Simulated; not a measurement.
# Cl on Ni(100): change of the work function, part 2 of 4

Wanted: Δφ(θ) for Cl/Ni(100), starting from the hollow site.

Plane-wave DFT, PBE, built-in PAW.

So far, work function, upper face (eV): step 2 (the clean slab) 4.88.

### Step 3. Adsorbate added, k-mesh 4×4×1, coverage 0.111 ML

System of this step: Cl/Ni(100). The cell holds 37 atoms: 36 Ni and 1 Cl. Cell: a = 7.467 Å, b = 7.467 Å, c = 24.759 Å, α = 90.0°, β = 90.0°, γ = 90.0°. Vacuum lies along c.

The clean slab as it ended is repeated in the plane and the adsorbate is set on one face; the cell's size fixes the coverage, and the k-mesh shrinks with it to keep the sampling density about even. Adsorbate and upper layers relax, since the dipole depends on the height.

The input, input.yaml:

```yaml
crystal:
  lattice:
    - [7.4670476094, 0.0, 0.0]
    - [0.0, 7.4670476094, 0.0]
    - [0.0, 0.0, 24.7591218003]
  atoms:
    - { symbol: Ni, position: [0.1666666667, 0.1666666667, 0.3635023921], spin: 0.76 }
    - { symbol: Ni, position: [0.0, 0.0, 0.4345873043], spin: 0.69 }
    - { symbol: Ni, position: [0.1666666667, 0.1666666667, 0.5065667946], spin: 0.7 }
    - { symbol: Ni, position: [0.0, 0.0, 0.574964723], spin: 0.76 }
    - { symbol: Ni, position: [0.1666666667, 0.5, 0.3635023921], spin: 0.76 }
    - { symbol: Ni, position: [0.0, 0.3333333333, 0.4345873043], spin: 0.69 }
    - { symbol: Ni, position: [0.1666666667, 0.5, 0.5065667946], spin: 0.7 }
    - { symbol: Ni, position: [0.0, 0.3333333333, 0.574964723], spin: 0.76 }
    - { symbol: Ni, position: [0.1666666667, 0.8333333333, 0.3635023921], spin: 0.76 }
    - { symbol: Ni, position: [0.0, 0.6666666667, 0.4345873043], spin: 0.69 }
    - { symbol: Ni, position: [0.1666666667, 0.8333333333, 0.5065667946], spin: 0.7 }
    - { symbol: Ni, position: [0.0, 0.6666666667, 0.574964723], spin: 0.76 }
    - { symbol: Ni, position: [0.5, 0.1666666667, 0.3635023921], spin: 0.76 }
    - { symbol: Ni, position: [0.3333333333, 0.0, 0.4345873043], spin: 0.69 }
    - { symbol: Ni, position: [0.5, 0.1666666667, 0.5065667946], spin: 0.7 }
    - { symbol: Ni, position: [0.3333333333, 0.0, 0.574964723], spin: 0.76 }
    - { symbol: Ni, position: [0.5, 0.5, 0.3635023921], spin: 0.76 }
    - { symbol: Ni, position: [0.3333333333, 0.3333333333, 0.4345873043], spin: 0.69 }
    - { symbol: Ni, position: [0.5, 0.5, 0.5065667946], spin: 0.7 }
    - { symbol: Ni, position: [0.3333333333, 0.3333333333, 0.574964723], spin: 0.76 }
    - { symbol: Ni, position: [0.5, 0.8333333333, 0.3635023921], spin: 0.76 }
    - { symbol: Ni, position: [0.3333333333, 0.6666666667, 0.4345873043], spin: 0.69 }
    - { symbol: Ni, position: [0.5, 0.8333333333, 0.5065667946], spin: 0.7 }
    - { symbol: Ni, position: [0.3333333333, 0.6666666667, 0.574964723], spin: 0.76 }
    - { symbol: Ni, position: [0.8333333333, 0.1666666667, 0.3635023921], spin: 0.76 }
    - { symbol: Ni, position: [0.6666666667, 0.0, 0.4345873043], spin: 0.69 }
    - { symbol: Ni, position: [0.8333333333, 0.1666666667, 0.5065667946], spin: 0.7 }
    - { symbol: Ni, position: [0.6666666667, 0.0, 0.574964723], spin: 0.76 }
    - { symbol: Ni, position: [0.8333333333, 0.5, 0.3635023921], spin: 0.76 }
    - { symbol: Ni, position: [0.6666666667, 0.3333333333, 0.4345873043], spin: 0.69 }
    - { symbol: Ni, position: [0.8333333333, 0.5, 0.5065667946], spin: 0.7 }
    - { symbol: Ni, position: [0.6666666667, 0.3333333333, 0.574964723], spin: 0.76 }
    - { symbol: Ni, position: [0.8333333333, 0.8333333333, 0.3635023921], spin: 0.76 }
    - { symbol: Ni, position: [0.6666666667, 0.6666666667, 0.4345873043], spin: 0.69 }
    - { symbol: Ni, position: [0.8333333333, 0.8333333333, 0.5065667946], spin: 0.7 }
    - { symbol: Ni, position: [0.6666666667, 0.6666666667, 0.574964723], spin: 0.76 }
    - { symbol: Cl, position: [0.1666666667, 0.1666666667, 0.6364976079] }
magnetization:
  spin_polarized: true
kpoints:
  mp_grid: { grid: [4, 4, 1] }
hamiltonian:
  xc: pbe
scf:
  occupations: { method: fermi_dirac, width: 0.1 }
  convergence: { dr2_threshold: 1.0e-08 }
efield:
  axis: 3
  dipole_correction: true
  ramp_position: 0.97
  ramp_width: 0.06
relax:
  f_tol: 0.02
  max_steps: 60
  constraints:
    - { sites: [0, 1, 4, 5, 8, 9, 12, 13, 16, 17, 20, 21, 24, 25, 28, 29, 32, 33] }
output:
  write_potential: true
  write_density: true
  volumetric_format: npy
```

The run is started by

```
dft run input.yaml --threads 4 --pin off --max-ram 16384MiB --backend cpu --events-out ev --progress --plain --runs-dir out
```

Numbers of over 12 decimals in the logs are rounded to 6 here.

The program printed:

```text
[...]
Crystal: 37 atoms, lattice volume = 1380.489 Å³
Basis set: ecut = 420 eV, 26995 PW (Γ), exchange–correlation on 100×100×360 points (8 copies of the dense FFT grid, shifted against one another)
Bands: 409, of which v1, the nominal top of the filled ones, is band 328 counted from 1 (327 counted from 0)
Symmetry: 8 space group operations
k-points: 6 of 16
[...]
Starting moments: Σ|m| = 26.19 μB on 36 of 37 sites
[...]
SCF iter   1: F=—  HF=-211260.492366 eV  |F-HF|=—  |Δ(HF+E_count)|=         —  Δρ=2.21e-2 (↑1.36e-2 ↓2.21e-2)  dr2=3.84e1  dr2_m=1.99e0  M=27.475 μB ∫|m|=28.670 μB  β_m=1.00  ethr=3.10e-3  p=-0.000 e·Å  D=-1.60e-6 V/Å  ΔV_dip=0.00 eV  dr2_dipole=2.83e-1  V_vac-E_F(+/−)=7.06/7.06 eV  ⟨swp⟩=9.8  Hψ=24687  notcnv=0  defer=446
[...]
SCF iter  19: F=-211296.935209 eV  HF=-211296.935209 eV  |F-HF|=1.75e-10  |Δ(HF+E_count)|=   1.98e-9  Δρ=3.74e-7 (↑1.24e-7 ↓3.74e-7)  dr2=3.19e-9  dr2_m=3.84e-10  M=24.434 μB ∫|m|=27.758 μB  ethr=1.53e-12  p=0.042 e·Å  D=5.47e-3 V/Å  ΔV_dip=-0.14 eV  dr2_dipole=2.11e-12  V_vac-E_F(+/−)=4.76/4.89 eV  ⟨swp⟩=6.8  Hψ=28286  notcnv=0
SCF 1 converged in 19 iterations: F = -211296.935209 eV  dr2 = 3.19e-9
[...]
relax step   1: F+E_penalty+E_count = -211296.93520888 eV  Δ(F+E_penalty+E_count) = +0.000e0 eV  max|allowed force component| = 6.673e-1 eV/Å  Δτ_max = 0.0000 Å  (19 SCF iters, accepted)
[...]
SCF iter  14: F=-211296.973737 eV  HF=-211296.973737 eV  |F-HF|=6.46e-9  |Δ(HF+E_count)|=   8.15e-9  Δρ=4.09e-7 (↑1.46e-7 ↓4.09e-7)  dr2=4.36e-9  dr2_m=3.68e-10  M=24.457 μB ∫|m|=27.785 μB  ethr=1.04e-12  p=0.038 e·Å  D=4.95e-3 V/Å  ΔV_dip=-0.12 eV  dr2_dipole=4.78e-10  V_vac-E_F(+/−)=4.77/4.89 eV  ⟨swp⟩=6.2  Hψ=28052  notcnv=0
SCF 2 converged in 14 iterations: F = -211296.973737 eV  dr2 = 4.36e-9
[...]
relax step   2: F+E_penalty+E_count = -211296.97373652 eV  Δ(F+E_penalty+E_count) = -3.853e-2 eV  max|allowed force component| = 4.274e-1 eV/Å  Δτ_max = 0.0192 Å  (14 SCF iters, accepted)
SCF iter   1: F=—  HF=-211297.018778 eV  |F-HF|=—  |Δ(HF+E_count)|=         —  Δρ=1.38e-3 (↑9.44e-4 ↓1.38e-3)  dr2=5.51e-2  dr2_m=3.86e-3  M=24.490 μB ∫|m|=27.817 μB  β_m=1.00  ethr=9.69e-5  p=0.038 e·Å  D=4.95e-3 V/Å  ΔV_dip=-0.12 eV  dr2_dipole=3.39e-3  V_vac-E_F(+/−)=4.77/4.90 eV  ⟨swp⟩=5.5  Hψ=12696  notcnv=0  defer=537
[...]
SCF iter  15: F=-211297.008989 eV  HF=-211297.008989 eV  |F-HF|=8.44e-10  |Δ(HF+E_count)|=   6.55e-9  Δρ=2.85e-7 (↑1.31e-7 ↓2.85e-7)  dr2=1.87e-9  dr2_m=9.72e-11  M=24.507 μB ∫|m|=27.841 μB  ethr=1.00e-12  p=0.029 e·Å  D=3.77e-3 V/Å  ΔV_dip=-0.09 eV  dr2_dipole=5.18e-11  V_vac-E_F(+/−)=4.80/4.89 eV  ⟨swp⟩=6.2  Hψ=29004  notcnv=0
SCF 3 converged in 15 iterations: F = -211297.008989 eV  dr2 = 1.87e-9
relax step   3: F+E_penalty+E_count = -211297.00898946 eV  Δ(F+E_penalty+E_count) = -3.525e-2 eV  max|allowed force component| = 2.185e-2 eV/Å  Δτ_max = 0.0360 Å  (15 SCF iters, accepted)
SCF iter   1: F=—  HF=-211297.011066 eV  |F-HF|=—  |Δ(HF+E_count)|=         —  Δρ=2.32e-4 (↑1.49e-4 ↓2.32e-4)  dr2=1.53e-3  dr2_m=1.30e-4  M=24.510 μB ∫|m|=27.845 μB  β_m=1.00  ethr=2.69e-6  p=0.029 e·Å  D=3.77e-3 V/Å  ΔV_dip=-0.09 eV  dr2_dipole=2.06e-4  V_vac-E_F(+/−)=4.80/4.89 eV  ⟨swp⟩=4.1  Hψ=9675  notcnv=0  defer=518
[...]
SCF iter  13: F=-211297.009390 eV  HF=-211297.009390 eV  |F-HF|=1.92e-9  |Δ(HF+E_count)|=   3.17e-9  Δρ=3.71e-7 (↑7.06e-8 ↓3.71e-7)  dr2=2.55e-9  dr2_m=4.13e-10  M=24.515 μB ∫|m|=27.852 μB  ethr=1.00e-12  p=0.028 e·Å  D=3.65e-3 V/Å  ΔV_dip=-0.09 eV  dr2_dipole=5.29e-11  V_vac-E_F(+/−)=4.80/4.89 eV  ⟨swp⟩=6.2  Hψ=26361  notcnv=0
SCF 4 converged in 13 iterations: F = -211297.009390 eV  dr2 = 2.55e-9
relax step   4: F+E_penalty+E_count = -211297.00939029 eV  Δ(F+E_penalty+E_count) = -4.008e-4 eV  max|allowed force component| = 5.379e-3 eV/Å  Δτ_max = 0.0070 Å  (13 SCF iters, accepted)
NSCF: frozen V_eff on 6 k-points
the search or the solves at the SCF's close seem to have found levels that the self-consistency loop had missed (the run counts 10). By its estimate they hold under 1e-12 electrons; where the run keeps them, the occupations were computed again with them
[...]
SCF converged after 13 iterations
Magnetization: 24.5153 μB (339.7576 up, 315.2424 down)
Absolute magnetization: 27.8778 μB (∫|ρ↑−ρ↓|, with the PAW one-centre terms)
[...]
Per-site moments (μB) at R_I (Å): [(0.765533, 1.026719), (0.691523, 1.026146), (0.723787, 1.024216), (0.671559, 0.975298), (0.759852, 1.026719), (0.691523, 1.026146), (0.718952, 1.007220), (0.671559, 0.975298), (0.759852, 1.026719), (0.708299, 1.026719), (0.718952, 1.007220), (0.759356, 1.003656), (0.759852, 1.026719), (0.691523, 1.026146), (0.718952, 1.007220), (0.671559, 0.975298), (0.768185, 1.026719), (0.691523,  [...]
Free energy (F): -211297.009390 eV
[...]
Internal energy: -211294.860398 eV  (E = F + TS)
E sigma→0 (E₀):  -211295.934894 eV
Entropy (-TS):   -2.148992 eV (-58.081 meV/atom)
Fermi energy:    1.906000 eV
Dipole field:    D = 0.003649 V/Å  (p = 0.027840 e·Å, saw-weighted, corrected)
Work function:   Φ+ = 4.8011 eV   Φ− = 4.8914 eV
[...]
--- Forces (eV/Å), atoms counted from 1 ---
  atom   1  Ni    -0.00000000     0.00000000     0.32107967
  atom   2  Ni    -0.01300757    -0.01300757    -0.35073673
  atom   3  Ni    -0.00000000     0.00000000    -0.00537855
  atom   4  Ni    -0.00007560    -0.00007560    -0.00356649
  atom   5  Ni     0.00000000     0.00278489     0.32592772
  atom   6  Ni    -0.01300757     0.01300757    -0.35073673
  atom   7  Ni     0.00000000    -0.00129939    -0.00230735
  atom   8  Ni    -0.00007560     0.00007560    -0.00356649
  atom   9  Ni     0.00000000    -0.00278489     0.32592772
  atom  10  Ni    -0.03725198     0.00000000    -0.30609258
  atom  11  Ni     0.00000000     0.00129939    -0.00230735
  atom  12  Ni     0.00154472     0.00000000     0.00049455
  atom  13  Ni     0.00278489     0.00000000     0.32592772
  atom  14  Ni     0.01300757    -0.01300757    -0.35073673
  atom  15  Ni    -0.00129939     0.00000000    -0.00230735
  atom  16  Ni     0.00007560    -0.00007560    -0.00356649
  atom  17  Ni     0.00318666     0.00318666     0.33053244
  atom  18  Ni     0.01300757     0.01300757    -0.35073673
  atom  19  Ni    -0.00226355    -0.00226355    -0.00020638
  atom  20  Ni     0.00007560     0.00007560    -0.00356649
  atom  21  Ni     0.00318666    -0.00318666     0.33053244
  atom  22  Ni     0.03725198     0.00000000    -0.30609258
  atom  23  Ni    -0.00226355     0.00226355    -0.00020638
  atom  24  Ni    -0.00154472     0.00000000     0.00049455
  atom  25  Ni    -0.00278489     0.00000000     0.32592772
  atom  26  Ni     0.00000000    -0.03725198    -0.30609258
  atom  27  Ni     0.00129939     0.00000000    -0.00230735
  atom  28  Ni     0.00000000     0.00154472     0.00049455
  atom  29  Ni    -0.00318666     0.00318666     0.33053244
  atom  30  Ni     0.00000000     0.03725198    -0.30609258
  atom  31  Ni     0.00226355    -0.00226355    -0.00020638
  atom  32  Ni     0.00000000    -0.00154472     0.00049455
  atom  33  Ni    -0.00318666    -0.00318666     0.33053244
  atom  34  Ni     0.00000000     0.00000000    -0.29093619
  atom  35  Ni     0.00226355     0.00226355    -0.00020638
  atom  36  Ni    -0.00000000     0.00000000     0.00034128
  atom  37  Cl    -0.00000000     0.00000000    -0.00129647
  max |Σ_I F_I| component: 9.48e-6 eV/Å
--- Band table (eV; the first three rows and the last of 12) ---
  k-point 0 ↑: bands = [... 324 lower, 1.2178, 1.2183, 1.2330, 1.2725, 1.2755, 1.2945, 1.3177, 1.3217, ... 77 higher]
  k-point 1 ↑: bands = [... 324 lower, 1.2435, 1.2581, 1.2601, 1.2900, 1.2920, 1.2991, 1.3021, 1.3137, ... 77 higher]
  k-point 2 ↑: bands = [... 324 lower, 1.2653, 1.2786, 1.2802, 1.2823, 1.2935, 1.2979, 1.3435, 1.3587, ... 77 higher]
  k-point 5 ↓: bands = [... 324 lower, 2.1037, 2.1100, 2.1100, 2.2046, 2.2172, 2.2298, 2.2298, 2.2723, ... 77 higher]
--- Relaxed structure (4 steps of the walk, 4 accepted, 0 SCFs on fresh bases) ---
  F+E_penalty+E_count = -211297.00939029 eV   max|allowed force component| = 5.379e-3 eV/Å
  atoms:
    - { symbol: Ni, position: [0.166667, 0.166667, 0.3635023921] }
    - { symbol: Ni, position: [1.6666659794015235e-11, 1.6666659794015235e-11, 0.434587] }
    - { symbol: Ni, position: [0.166667, 0.166667, 0.505593] }
    - { symbol: Ni, position: [-0.0036069, -0.0036069, 0.576848] }
    - { symbol: Ni, position: [0.166667, 0.500000, 0.3635023921] }
    - { symbol: Ni, position: [1.6666659794015235e-11, 0.333333, 0.434587] }
    - { symbol: Ni, position: [0.166667, 0.499181, 0.506225] }
    - { symbol: Ni, position: [-0.0036069, 0.336940, 0.576848] }
    - { symbol: Ni, position: [0.166667, 0.833333, 0.3635023921] }
    - { symbol: Ni, position: [1.6666659794015235e-11, 0.666667, 0.434587] }
    - { symbol: Ni, position: [0.166667, 0.834152, 0.506225] }
    - { symbol: Ni, position: [0.000631857, 0.666667, 0.574541] }
    - { symbol: Ni, position: [0.500000, 0.166667, 0.3635023921] }
    - { symbol: Ni, position: [0.333333, 1.6666659794015235e-11, 0.434587] }
    - { symbol: Ni, position: [0.499181, 0.166667, 0.506225] }
    - { symbol: Ni, position: [0.336940, -0.0036069, 0.576848] }
    - { symbol: Ni, position: [0.500000, 0.500000, 0.3635023921] }
    - { symbol: Ni, position: [0.333333, 0.333333, 0.434587] }
    - { symbol: Ni, position: [0.498861, 0.498861, 0.506829] }
    - { symbol: Ni, position: [0.336940, 0.336940, 0.576848] }
    - { symbol: Ni, position: [0.500000, 0.833333, 0.3635023921] }
    - { symbol: Ni, position: [0.333333, 0.666667, 0.434587] }
    - { symbol: Ni, position: [0.498861, 0.834473, 0.506829] }
    - { symbol: Ni, position: [0.332701, 0.666667, 0.574541] }
    - { symbol: Ni, position: [0.833333, 0.166667, 0.3635023921] }
    - { symbol: Ni, position: [0.666667, 1.6666659794015235e-11, 0.434587] }
    - { symbol: Ni, position: [0.834152, 0.166667, 0.506225] }
    - { symbol: Ni, position: [0.666667, 0.000631857, 0.574541] }
    - { symbol: Ni, position: [0.833333, 0.500000, 0.3635023921] }
    - { symbol: Ni, position: [0.666667, 0.333333, 0.434587] }
    - { symbol: Ni, position: [0.834473, 0.498861, 0.506829] }
    - { symbol: Ni, position: [0.666667, 0.332701, 0.574541] }
    - { symbol: Ni, position: [0.833333, 0.833333, 0.3635023921] }
    - { symbol: Ni, position: [0.666667, 0.666667, 0.434587] }
    - { symbol: Ni, position: [0.834473, 0.834473, 0.506829] }
    - { symbol: Ni, position: [0.666667, 0.666667, 0.574871] }
    - { symbol: Cl, position: [0.166667, 0.166667, 0.638857] }
```

It took 36 min on 4 threads of Arm Neoverse V1, shared host; peak memory 11 GiB.

The steps of the relaxation:

| step | energy less that of the first step (eV) | largest force component (eV/Å) |
| --- | --- | --- |
| 1 | 0.0000 | 0.6673 |
| 2 | -0.0385 | 0.4274 |
| 3 | -0.0738 | 0.0218 |
| 4 | -0.0742 | 0.0054 |

Forces are held to the 8 operations that the run works with; a distortion that breaks them can't arise in this run.

The atoms that moved most (Å):

| atom | dx | dy | dz | length |
| --- | --- | --- | --- | --- |
| Ni4 | -0.027 | -0.027 | 0.047 | 0.060 |
| Ni8 | -0.027 | 0.027 | 0.047 | 0.060 |
| Ni16 | 0.027 | -0.027 | 0.047 | 0.060 |
| Ni20 | 0.027 | 0.027 | 0.047 | 0.060 |
| Cl37 | 0.000 | 0.000 | 0.058 | 0.058 |
| Ni3 | 0.000 | 0.000 | -0.024 | 0.024 |
| Ni19 | -0.009 | -0.009 | 0.006 | 0.014 |
| Ni31 | 0.009 | -0.009 | 0.006 | 0.014 |

The relaxed structure:

```cif
data_structure
_symmetry_space_group_name_H-M 'P 1'
_symmetry_Int_Tables_number 1
_cell_length_a 7.4670
_cell_length_b 7.4670
_cell_length_c 24.7591
_cell_angle_alpha 90.000
_cell_angle_beta 90.000
_cell_angle_gamma 90.000
_cell_volume 1380.49
loop_
_atom_site_label
_atom_site_type_symbol
_atom_site_fract_x
_atom_site_fract_y
_atom_site_fract_z
_atom_site_occupancy
Ni1 Ni 0.16667 0.16667 0.36350 1
Ni2 Ni 0.00000 0.00000 0.43459 1
Ni3 Ni 0.16667 0.16667 0.50559 1
Ni4 Ni 0.99639 0.99639 0.57685 1
Ni5 Ni 0.16667 0.50000 0.36350 1
Ni6 Ni 0.00000 0.33333 0.43459 1
Ni7 Ni 0.16667 0.49918 0.50622 1
Ni8 Ni 0.99639 0.33694 0.57685 1
Ni9 Ni 0.16667 0.83333 0.36350 1
Ni10 Ni 0.00000 0.66667 0.43459 1
Ni11 Ni 0.16667 0.83415 0.50622 1
Ni12 Ni 0.00063 0.66667 0.57454 1
Ni13 Ni 0.50000 0.16667 0.36350 1
Ni14 Ni 0.33333 0.00000 0.43459 1
Ni15 Ni 0.49918 0.16667 0.50622 1
Ni16 Ni 0.33694 0.99639 0.57685 1
Ni17 Ni 0.50000 0.50000 0.36350 1
Ni18 Ni 0.33333 0.33333 0.43459 1
Ni19 Ni 0.49886 0.49886 0.50683 1
Ni20 Ni 0.33694 0.33694 0.57685 1
Ni21 Ni 0.50000 0.83333 0.36350 1
Ni22 Ni 0.33333 0.66667 0.43459 1
Ni23 Ni 0.49886 0.83447 0.50683 1
Ni24 Ni 0.33270 0.66667 0.57454 1
Ni25 Ni 0.83333 0.16667 0.36350 1
Ni26 Ni 0.66667 0.00000 0.43459 1
Ni27 Ni 0.83415 0.16667 0.50622 1
Ni28 Ni 0.66667 0.00063 0.57454 1
Ni29 Ni 0.83333 0.50000 0.36350 1
Ni30 Ni 0.66667 0.33333 0.43459 1
Ni31 Ni 0.83447 0.49886 0.50683 1
Ni32 Ni 0.66667 0.33270 0.57454 1
Ni33 Ni 0.83333 0.83333 0.36350 1
Ni34 Ni 0.66667 0.66667 0.43459 1
Ni35 Ni 0.83447 0.83447 0.50683 1
Ni36 Ni 0.66667 0.66667 0.57487 1
Cl37 Cl 0.16667 0.16667 0.63886 1
```

Numbers from this step:

```yaml
energy_at_zero_smearing: -211295.9349 eV
total_moment: 24.52 μB
work_function_upper_face: 4.801 eV
work_function_lower_face: 4.891 eV
dipole_along_the_normal: 0.02784 e·Å
step_between_the_vacuum_levels: -0.09035 eV
```

Running mean over 1.76 Å of the planar mean; the ramp of the sawtooth is left out. The electron's electrostatic potential energy less the Fermi level by z:

| z (Å) | electron's electrostatic potential energy less the Fermi level (eV) |
| --- | --- |
| 3.5 | 4.89 |
| 4.0 | 4.89 |
| 4.5 | 4.89 |
| 5.0 | 4.89 |
| 5.5 | 4.88 |
| 6.0 | 4.85 |
| 6.5 | 4.75 |
| 7.0 | 4.39 |
| 7.5 | 2.93 |
| 8.0 | -1.70 |
| 8.5 | -7.39 |
| 9.0 | -9.86 |
| 9.5 | -10.2 |
| 10.0 | -10.3 |
| 10.5 | -10.3 |
| 11.0 | -10.3 |
| 11.5 | -10.2 |
| 12.0 | -10.2 |
| 12.5 | -10.4 |
| 13.0 | -10.7 |
| 13.5 | -10.8 |
| 14.0 | -10.5 |
| 14.5 | -9.47 |
| 15.0 | -5.67 |
| 15.5 | -0.364 |
| 16.0 | 2.48 |
| 16.5 | 3.55 |
| 17.0 | 4.31 |
| 17.5 | 4.70 |
| 18.0 | 4.78 |
| 18.5 | 4.80 |
| 19.0 | 4.80 |
| 19.5 | 4.80 |
| 20.0 | 4.80 |
| 20.5 | 4.80 |
| 21.0 | 4.80 |
| 21.5 | 4.80 |

Site moment by element, in μB:

| element | atoms | mean | spread (r.m.s.) | least | largest |
| --- | --- | --- | --- | --- | --- |
| Ni | 36 | 0.719 | 0.039 | 0.637 | 0.768 |
| Cl | 1 | 0.059 | 0.000 | 0.059 | 0.059 |

The atoms farthest from the mean of their element:

| atom | x, y, z (Å) | site moment (μB) |
| --- | --- | --- |
| Ni34 | 4.98, 4.98, 10.76 | 0.637 |
| Ni33 | 6.22, 6.22, 9.00 | 0.768 |
| Ni29 | 6.22, 3.73, 9.00 | 0.768 |
| Ni17 | 3.73, 3.73, 9.00 | 0.768 |
| Ni21 | 3.73, 6.22, 9.00 | 0.768 |
| Ni20 | 2.52, 2.52, 14.28 | 0.672 |
| Ni8 | -0.03, 2.52, 14.28 | 0.672 |
| Ni16 | 2.52, -0.03, 14.28 | 0.672 |

The relaxation took 4 steps and lowered the energy by 0.074 eV; the largest force on the free atoms ends at 0.0054 eV/Å.

The covered face has 4.80 eV, -0.08 eV against the clean one; the bare back face has moved by +0.01 eV, a measure of how thin the slab is.

(Part 2 of 4 ends here.)

[Logs are printed without paths, hosts, clocks, repeated set-up lines and the standing remarks that a program may print on its own settings, such as how far it seeks lower states.]

[Hosts, paths, dates, database ids (printed as entryN), source tags and the programs' standing remarks are cut or masked in the printed files.]

[Maps of the electrostatic potential energy from the program leave out the sawtooth potential of an applied field or a dipole correction, so their vacuum need not be flat; planar profiles and work functions include it.]
